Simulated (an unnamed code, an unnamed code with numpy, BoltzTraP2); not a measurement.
## Ba2SeS (invented, alpha-NaFeO2 type): Seebeck coefficient, 900 K against p-type doping, fitted and tested on a withheld row

System: Ba2SeS (invented, alpha-NaFeO2 type), 1 S, 1 Se and 2 Ba in the cell, space group R-3m. Cell as run: a = 8.017, b = 8.017, c = 8.017 Å, angles 33.5, 33.5, 33.5°, 4 atoms. From the study “Band extrema and thermoelectric coefficients of Ba2SeS (invented, alpha-NaFeO2 type)”.

Method: DFT PBE, scalar-relativistic, plane waves, PAW (unnamed code). Settings shared by all rows: cutoff 420 eV. At 300 K and 1e18 cm⁻³ the holes give a Lorenz number of 2.29e-8 V²/K², against 1.86e-8 for one parabolic band: non-parabolic or further bands raise it, and so does an edge that the interpolation resolves poorly, so the value is rough. Semilocal functionals usually give gaps that are too small, and light masses that are too light along with them. Spin–orbit coupling is left out, which can shift and split bands of the heavier elements. The structure was built on a prototype and is not known to exist; its stability against other structures was not tested.

Boltzmann transport in rigid bands with a constant relaxation time, without phonon drag. Mean of the diagonal.

Results; the value marked ? is withheld:

| p-type doping (cm⁻³) | Seebeck coefficient, 900 K (μV/K) |
| --- | --- |
| 1.000e17 | 1009.7 |
| 1.000e18 | 811.5 |
| 3.000e18 | 716.8 |
| 1.000e19 | 613.2 |
| 3.000e19 | ? |
| 1.000e20 | 416.1 |
| 3.000e20 | 324.3 |
| 1.000e21 | 228.1 |

**Question.** Choose a law, fit it, and give the withheld Seebeck coefficient, 900 K (p-type doping = 3.000e19 cm⁻³).

**Law.** For a non-degenerate semiconductor the Seebeck coefficient moves by (k/e) ln 10 = 198 μV/K for each decade of carriers, a straight line in log10 n. Only rows with |S| over 200 μV/K (a picked bound, near the onset of degeneracy) and past any maximum of |S| are used. In symbols, S = c0 + c1 log10 n, with Seebeck coefficient, 900 K in μV/K.

**Fit.** Least squares on 7 rows: the means are 19.1363 for log10 n and 588.529 for the value; the sums about the means are Sxx = 12.325 and Sxy = -2415.95. So c1 = Sxy/Sxx = -196.02 and c0 = 588.529 − c1 × 19.1363 = 4339.62.

| p-type doping (cm⁻³) | log10 n | computed | fit | computed − fit |
| --- | --- | --- | --- | --- |
| 1.000e17 | 17 | 1009.7 | 1007.28 | 2.42 |
| 1.000e18 | 18 | 811.5 | 811.26 | 0.24 |
| 3.000e18 | 18.477 | 716.8 | 717.76 | -0.96 |
| 1.000e19 | 19 | 613.2 | 615.24 | -2.04 |
| 1.000e20 | 20 | 416.1 | 419.22 | -3.12 |
| 3.000e20 | 20.477 | 324.3 | 325.72 | -1.42 |
| 1.000e21 | 21 | 228.1 | 223.20 | 4.90 |

The slope is -196 μV/K a decade, 99 % of the non-degenerate 198.

**Prediction.** At p-type doping = 3.000e19 cm⁻³, log10 n = 19.477, so the law predicts 521.74 μV/K. The computed value is 518.8 μV/K, 2.94 below the prediction (0.6 % of it). The row lies between fitted rows, so this is an interpolation. The miss is about equal to the rms residual of the fit, 2.58.

Measured cost of this study's runs, whether or not they are used above (unnamed code, PBE, Ba2SeS, 4 atoms, cutoff 420 eV), all on 2 threads of AMD EPYC 9R45 (Zen 5), shared host:

| run | k-mesh | dense mesh | runs | wall time |
| --- | --- | --- | --- | --- |
| SCF | 6×6×6 | – | 1 | 1.4 s |
| cell relaxation | 9×9×9 | – | 2 | 17 to 20 s each |
| SCF, dense-mesh levels and bands, from a saved state | 9×9×9 | 18×18×18 | 1 | 19 s |
| SCF and states at listed k-points, from a saved state | 9×9×9 | – | 1 | 7.6 s |

[Hosts, paths, dates, database ids (printed as entryN), source tags and the programs' standing remarks are cut or masked in the printed files.]
